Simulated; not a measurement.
**Al(100) / 1 layer Au(100) / Al(100): conductance against the functional**

Aim: how far does the functional move the conductance of Al(100) / 1 layer Au(100) / Al(100), and what does each rung cost?

Main program and level: unnamed code; plane-wave DFT, LDA, PAW files; ballistic transport by layer matching (Landauer), zero bias, in the first sound run; inputs show where later runs differ.

## 1. The structure

The cell holds 10 atoms: 9 Al and 1 Au. Cell: a = 2.862 Å, b = 2.862 Å, c = 20.286 Å, α = 90.0°, β = 90.0°, γ = 90.0°. It derives from Al and Au. Regions: lead, 9 atoms (9 Al); films, 1 atom (1 Au). The structure is stacked along c, and the current runs across the ab planes.

## 2. Rung 1

This rung of a ladder sets the functional to lda, with a cutoff of 420 eV. Energies from -0.27 to 0.27 eV in steps of 0.036 eV cover the slope of the Fermi function at 300 K, so the program can form a conductance.

The input, input.yaml:

```yaml
crystal:
  lattice:
    - [2.862347037, 0.0, 0.0]
    - [0.0, 2.862347037, 0.0]
    - [0.0, 0.0, 20.285610602]
  atoms:
    - { symbol: Al, position: [0.0, 0.0, 0.0498872092] }
    - { symbol: Al, position: [0.5, 0.5, 0.1496616276] }
    - { symbol: Al, position: [0.0, 0.0, 0.249436046] }
    - { symbol: Al, position: [0.5, 0.5, 0.3492104645] }
    - { symbol: Au, position: [0.0, 0.0, 0.4501127908] }
    - { symbol: Al, position: [0.5, 0.5, 0.5510151171] }
    - { symbol: Al, position: [0.0, 0.0, 0.6507895355] }
    - { symbol: Al, position: [0.5, 0.5, 0.750563954] }
    - { symbol: Al, position: [0.0, 0.0, 0.8503383724] }
    - { symbol: Al, position: [0.5, 0.5, 0.9501127908] }
kpoints:
  mp_grid: { grid: [11, 11, 2] }
hamiltonian:
  xc: lda
scf:
  occupations: { method: fermi_dirac, width: 0.1 }
output:
  transmission:
    leads: [[0, 1]]
    kmesh: [16, 16]
    e_range: [-0.27, 0.27]
    de: 0.036
```

The run is started by

```console
$ dft run input.yaml --threads 4 --pin off --max-ram 8192MiB --backend cpu --events-out ev --progress --plain --runs-dir out
```

Numbers of over 12 decimals in the logs are rounded to 6 here.

Output:

```text
Engine: dft, aarch64-unknown-linux-gnu
Pseudopotentials: kind: paw
Pseudopotential: Al, paw, valence charge 3, recommended cutoff 420 eV (normal), Al.paw
Pseudopotential: Au, paw, valence charge 19, recommended cutoff 420 eV (normal), Au.paw
Functional definition: SPW92
  exchange = slater_x
  correlation = pw_c
Crystal: 10 atoms, lattice volume = 166.201 Å³
Basis set: ecut = 420 eV, 3263 PW (Γ)
Bands: 33, of which v1, the nominal top of the filled ones, is band 23 counted from 1 (22 counted from 0)
Symmetry: 16 space group operations
Space group: P4/mmm (ITA 123), of the structure as read, at distance tolerance 5.5e-5 Å
k-points: 42 of 242
Non-local potential: Al, projectors of the file, l = 0: 2, l = 1: 2, l = 2: 1
Non-local potential: Au, projectors of the file, l = 0: 3, l = 1: 2, l = 2: 2, l = 3: 1
PAW form: soft (Blöchl's): semilocal exchange-correlation on the pseudo side does not see the compensation charge
PAW frozen core: Al, regenerated for the run's functional, and the local potential with it (the file was generated under x = pbe(κ = 0.804, μ = 0.219515), c = pbe(β = 0.066725))
PAW frozen core: Au, regenerated for the run's functional, and the local potential with it (the file was generated under x = pbe(κ = 0.804, μ = 0.219515), c = pbe(β = 0.066725))
PAW one-centre angular grid: Al, 110 points (default); XC on 64 Gauss nodes
PAW one-centre angular grid: Au, 590 points (default); XC on 64 Gauss nodes
Initial density: superposition of atomic densities (neutral atoms: chi_scale 0, normalization atom), corrected by the library's trained network
Initial wavefunctions: pseudopotential atomic-orbital guess
Functional: x = slater, c = lda
SCF iter   1: F=—  HF=-17481.366422 eV  |F-HF|=—  |Δ(HF+E_count)|=         —  Δρ=3.86e-3  dr2=1.34e-1  ethr=1.77e-3  ⟨swp⟩=7.4  Hψ=6921  notcnv=0  defer=4
preconditioner: auto → Kerker (q_TF=auto, 2.202 Å⁻¹)  [metal: Δε(μ)=0.032 eV  Ē_g=7.301 eV  σ=0.100 eV  W_gap=0.08  n_scr=18 (ndim 8)  ℏωp=17.8 eV  f_vac=0.000  D(μ)=3.50/eV (n_scr^D=12)]
SCF iter   2: F=—  HF=-17481.361258 eV  |F-HF|=—  |Δ(HF+E_count)|=   5.16e-3  Δρ=2.36e-3  dr2=6.38e-2  ethr=2.92e-4  ⟨swp⟩=1.1  Hψ=1728  notcnv=0  defer=1
SCF iter   3: F=—  HF=-17481.357136 eV  |F-HF|=—  |Δ(HF+E_count)|=   4.12e-3  Δρ=5.69e-4  dr2=7.64e-4  ethr=1.39e-4  ⟨swp⟩=1.1  Hψ=1343  notcnv=0  defer=1
SCF iter   4: F=—  HF=-17481.356988 eV  |F-HF|=—  |Δ(HF+E_count)|=   1.47e-4  Δρ=1.74e-4  dr2=2.41e-4  ethr=1.66e-6  ⟨swp⟩=2.1  Hψ=2156  notcnv=0  defer=1
SCF iter   5: F=—  HF=-17481.356978 eV  |F-HF|=—  |Δ(HF+E_count)|=   1.01e-5  Δρ=6.69e-5  dr2=9.47e-6  ethr=5.24e-7  ⟨swp⟩=1.0  Hψ=1341  notcnv=0  defer=1
SCF iter   6: F=—  HF=-17481.356973 eV  |F-HF|=—  |Δ(HF+E_count)|=   5.57e-6  Δρ=9.11e-6  dr2=3.89e-7  ethr=2.06e-8  ⟨swp⟩=1.4  Hψ=1609  notcnv=0  defer=1
SCF iter   7: F=-17481.356973 eV  HF=-17481.356973 eV  |F-HF|=3.02e-9  |Δ(HF+E_count)|=   4.95e-8  Δρ=1.29e-6  dr2=4.75e-9  ethr=2.17e-10  ⟨swp⟩=5.6  Hψ=3910  notcnv=0
SCF 1 converged in 7 iterations: F = -17481.356973 eV  dr2 = 4.75e-9
  greatest PAW one-centre occupation: 1.003 electrons in one spin orbital (limit 2), on the Au atom at site 4 (counted from 0), in its partial waves of l = 0
transmission: 127 of 1215 steps passed
transmission: 243 of 1215 steps passed
[...]
transmission: 1215 of 1215 steps passed
SCF converged after 7 iterations
Free energy (F): -17481.356973 eV
Harris-Foulkes:  -17481.356973 eV  (|F-HF|=3.02e-9)
Internal energy: -17481.239332 eV  (E = F + TS)
E sigma→0 (E₀):  -17481.298152 eV
Entropy (-TS):   -0.117641 eV (-11.764 meV/atom)
Fermi energy:    9.094061 eV
--- Per-component energies (eV) ---
  E_band       = -318.606135
  E_kinetic    = 809.532686
  E_local      = -10035.678782  (includes V_loc(G=0)·N_el)
  E_nonlocal   = 177.258425
  E_hartree    = 4835.444068
  E_xc         = -581.031085
  E_vxc        = -539.173125  (∫ρ·V_xc dr)
  E_paw        = -13411.330574  (= ΣΔE_a)
  E_vpaw       = -401.438721  (= ΣTr[D̂ρ^β])
  E_aug_tail   = 0.001291  (compensation charges beyond the density's cutoff)
  E_ewald      = 723.540473
  E_core_change = 1.024166  (= ΣΔE_core)
  E_smearing   = -0.117641  (= −TS)
  E_closure    = -0.000000  (closes the sum)
  Σ components = -17481.356973   (vs F -17481.356973, Δ=0.00e0)
--- Band table (eV; the first three rows and the last of 42) ---
  k-point 0: bands = [... 19 lower, 8.0692, 10.8223, 11.4931, 14.4384, 14.6662, 14.6662, 14.6757, 14.9422, ... 6 higher]
  k-point 1: bands = [... 19 lower, 8.8955, 9.6109, 12.8930, 13.5504, 14.4274, 14.6854, 14.6854, 14.7174, ... 6 higher]
  k-point 2: bands = [... 19 lower, 8.1962, 10.9846, 11.5991, 12.1656, 12.4434, 12.8122, 13.4998, 14.1028, ... 6 higher]
  k-point 41: bands = [... 19 lower, 7.9372, 7.9858, 8.3479, 8.6700, 8.7307, 8.9461, 8.9604, 9.1690, ... 6 higher]
--- Transmission ---
  basis      : 69 plane waves across, 27 finite elements along
  points     : 45, standing for a mesh of 16 x 16
  filling    : by the input's occupations and mesh, since the crystals that have channels conduct as metals do. If one of these is a semiconductor, that mesh has misplaced its level
  energies   : 16 from -0.270000 to 0.270000 eV about the Fermi level, 0.036000 eV apart; the leads are filled to 0.000000 eV, and channels, transmission and decay are at 0.018000 eV
  crystal 0  : Al1, at the sites [0, 1], period 2.0240 Å, over 18.22 Å; its Hamiltonian steps by up to 19.3 meV
    offset         : up to 0.0000 Å between an atom of the period and one for which it stands
    filled         : 11.6 meV under the level at which it is neutral
    channels       : 1.566406e0 a spin
    conductance    : 1.4797e15 S/m² at 300 K; may be off by some 0.0 % by where its bands' edges are placed, 10.4 % from the k-mesh, 0.1 % from the distance to neutral
    slowest decay  : 0.0227 /Å at (0.5000, 0.4375)
  junction   : crystal 0 to crystal 0, -0.70 to 17.56 Å
    transmission   : 7.971465e-1 a spin
    conductance    : 7.5500e14 S/m² at 300 K (8.1318e14 on every other point, 7.5443e14 on every other energy)
    error estimate : 0.1 % from the energy spacing and 0.0 % from band edges of the leads and from resonances (wavevectors taken as independent; lower de), 12.6 % from the k-mesh, 4.0 % from the steps of its leads' Hamiltonians or their offsets (lay more layers), 0.4 % from the distance to neutral
    resistance     : 6.4867e-4 Ω µm² beyond half of each lead's own
```

Elapsed: 15 s, on 4 threads of Arm Neoverse V2, shared host; peak memory 0.53 GiB; 57 s of CPU time.

The column dr2 measures how far the density is from self-consistency, as an energy; F and HF (Harris–Foulkes) agree once it is small.

This step gave:

| Quantity | Value |
| --- | --- |
| free energy | -17481.3570 eV |
| energy at zero smearing | -17481.2982 eV |
| Fermi energy | 9.094 eV |
| cell area | 8.193 Å² |
| step of the lead's potential | 19.3 meV |
| ballistic conductance of the lead | 1.48e15 S/m² |
| estimated errors of the lead's conductance | 0, 10.4, 0.1 % (band edges, k-mesh, distance from neutral) |
| lead conductance per cell | 1.565 G₀ |
| conductance of the junction | 7.55e14 S/m² |
| junction conductance per cell | 0.7984 G₀ |
| estimated errors of the junction's conductance | 0.1, 0, 12.6, 4, 0.4 % (energy step, band edges, k-mesh, leads' steps, distance from neutral) |
| area resistance that the stack adds (contact term taken off, spin by spin) | 0.6487 fΩ m² |

Per spin. Transmission, zone mean against energy, zero at the Fermi level:

```tsv
energy (eV)	transmission, zone mean
-0.270	0.748
-0.234	0.757
-0.198	0.767
-0.162	0.781
-0.126	0.774
-0.090	0.794
-0.054	0.781
-0.018	0.796
0.018	0.797
0.054	0.810
0.090	0.833
0.126	0.859
0.162	0.874
0.198	0.910
0.234	0.905
0.270	0.935
```

Per spin. The open channels, zone mean, lead by energy, zero at the Fermi level:

```tsv
energy (eV)	open channels, zone mean, lead
-0.270	1.57
-0.234	1.54
-0.198	1.60
-0.162	1.60
-0.126	1.57
-0.090	1.57
-0.054	1.57
-0.018	1.57
0.018	1.57
0.054	1.54
0.090	1.63
0.126	1.66
0.162	1.66
0.198	1.69
0.234	1.73
0.270	1.79
```

Transmission over k1 and k2. At -0.0180 eV from the Fermi level (the log's summary may quote the solved energy on the other side of it).

Ten even steps from '_' (0.00) to '@' (2.14):
```
__@@++****++++======++++****++@@
%%++**::--..__======__..--::**++
%%**::::__..............__::::**
%%**--______::------::______--**
##++....__--------------__....++
**++__..::--------------::..__++
++====..------------------..====
++====..--------::--------..====
++====..------------------..====
**++__..::--------------::..__++
##++....__--------------__....++
%%**--______::------::______--**
%%**::::__..............__::::**
%%++**::--..__======__..--::**++
__@@++****++++======++++****++@@
@@__%%%%%%##**++++++**##%%%%%%__
```
Columns: k1 (b1) from -0.5 to 0.438; rows upwards: k2 (b2) from -0.5 to 0.438.

The lead's potential steps by 19 meV from period to period, small in itself. The program estimates the junction's conductance to 13 % from the k-mesh, 0.4 % from the leads' distance from neutral and 4 % from their steps.

By hand: 1/G − 1/G_lead = 1/0.755 − 1/1.480 = 0.649 fΩ m² with G in 10¹⁵ S/m².

## 3. Rung 2

This rung of a ladder sets the functional to pbesol, with a cutoff of 420 eV.

This step: plane-wave DFT, PBEsol, PAW files; ballistic transport by layer matching (Landauer), zero bias.

input.yaml, as its differences from that of step 2:

```diff
@@ -19,3 +19,3 @@
 hamiltonian:
-  xc: lda
+  xc: pbesol
 scf:
```

Output:

```text
[...]
Crystal: 10 atoms, lattice volume = 166.201 Å³
Basis set: ecut = 420 eV, 3263 PW (Γ)
Bands: 33, of which v1, the nominal top of the filled ones, is band 23 counted from 1 (22 counted from 0)
Symmetry: 16 space group operations
[...]
k-points: 42 of 242
[...]
--- Transmission ---
  basis      : 69 plane waves across, 27 finite elements along
  points     : 45, standing for a mesh of 16 x 16
[...]
filled         : 11.8 meV under the level at which it is neutral
    channels       : 1.535156e0 a spin
[...]
slowest decay  : 0.0305 /Å at (0.5000, 0.4375)
  junction   : crystal 0 to crystal 0, -0.70 to 17.56 Å
    transmission   : 7.706430e-1 a spin
[...]
resistance     : 6.7627e-4 Ω µm² beyond half of each lead's own
[key lines of the parts left out:]
SCF converged after 7 iterations
Free energy (F): -17728.589097 eV
Fermi energy:    9.251070 eV
```

Elapsed: 15 s, on 4 threads; peak memory 0.54 GiB; 57 s of CPU time.

This step gave:

- free energy: -17728.5891 eV
- energy at zero smearing: -17728.5304 eV
- Fermi energy: 9.251 eV
- step of the lead's potential: 18.1 meV
- ballistic conductance of the lead: 1.44e15 S/m²
- estimated errors of the lead's conductance: 0, 12, 0.2 % (band edges, k-mesh, distance from neutral)
- lead conductance per cell: 1.528 G₀
- conductance of the junction: 7.31e14 S/m²
- junction conductance per cell: 0.7727 G₀
- estimated errors of the junction's conductance: 0, 0, 14.1, 3.7, 0.6 % (energy step, band edges, k-mesh, leads' steps, distance from neutral)
- area resistance that the stack adds (contact term taken off, spin by spin): 0.6763 fΩ m²

Per spin. Table of transmission, zone mean by energy, zero at the Fermi level:

```tsv
energy (eV)	transmission, zone mean
-0.270	0.736
-0.234	0.746
-0.198	0.754
-0.162	0.760
-0.126	0.770
-0.090	0.768
-0.054	0.765
-0.018	0.758
0.018	0.771
0.054	0.796
0.090	0.815
0.126	0.838
0.162	0.886
0.198	0.884
0.234	0.889
0.270	0.912
```

The conductance of the junction is 7.3e14 S/m², 3.2 % under the 7.6e14 S/m² of the last finished run, within the error estimates, leads' steps apart, of 13 and 14 %.

## 4. Rung 3

This rung of a ladder sets the functional to pbe, with a cutoff of 420 eV.

This step: plane-wave DFT, PBE, PAW files; ballistic transport by layer matching (Landauer), zero bias.

input.yaml, as its differences from that of step 3:

```diff
@@ -19,3 +19,3 @@
 hamiltonian:
-  xc: pbesol
+  xc: pbe
 scf:
```

Output:

```text
[...]
Crystal: 10 atoms, lattice volume = 166.201 Å³
Basis set: ecut = 420 eV, 3263 PW (Γ)
Bands: 33, of which v1, the nominal top of the filled ones, is band 23 counted from 1 (22 counted from 0)
Symmetry: 16 space group operations
[...]
k-points: 42 of 242
[...]
--- Transmission ---
  basis      : 69 plane waves across, 27 finite elements along
  points     : 45, standing for a mesh of 16 x 16
[...]
filled         : 11.0 meV under the level at which it is neutral
    channels       : 1.535156e0 a spin
[...]
slowest decay  : 0.0300 /Å at (0.5000, 0.4375)
  junction   : crystal 0 to crystal 0, -0.70 to 17.56 Å
    transmission   : 7.663999e-1 a spin
[...]
resistance     : 6.8161e-4 Ω µm² beyond half of each lead's own
[key lines of the parts left out:]
SCF converged after 8 iterations
Free energy (F): -17987.383621 eV
Fermi energy:    9.327866 eV
```

Wall time 15 s (4 threads); peak memory 0.54 GiB; 56 s of CPU time.

Numbers from this step:

```
free energy                                                                : -17987.3836 eV
energy at zero smearing                                                    : -17987.3249 eV
Fermi energy                                                               : 9.328 eV
step of the lead's potential                                               : 17.8 meV
lead conductance per cell                                                  : 1.526 G₀
conductance of the junction                                                : 7.28e14 S/m²
junction conductance per cell                                              : 0.7694 G₀
estimated errors of the junction's conductance                             : 0, 0, 14.1, 3.7, 0.5 % (energy step, band edges, k-mesh, leads' steps, distance from neutral)
area resistance that the stack adds (contact term taken off, spin by spin) : 0.6816 fΩ m²
```

Per spin. Table of transmission, zone mean by energy, zero at the Fermi level:

```tsv
energy (eV)	transmission, zone mean
-0.270	0.734
-0.234	0.743
-0.198	0.751
-0.162	0.759
-0.126	0.773
-0.090	0.765
-0.054	0.760
-0.018	0.754
0.018	0.766
0.054	0.793
0.090	0.811
0.126	0.834
0.162	0.881
0.198	0.879
0.234	0.884
0.270	0.907
```

The conductance of the junction is 7.3e14 S/m², 0.42 % under the 7.3e14 S/m² of the last finished run, within the error estimates, leads' steps apart, of 14 and 14 %.

[end of part 1 of 2]

[Logs are printed without paths, hosts, clocks, repeated set-up lines and the standing remarks that a program may print on its own settings, such as how far it seeks lower states.]

[Hosts, paths, dates, database ids (printed as entryN), source tags and the programs' standing remarks are cut or masked in the printed files.]
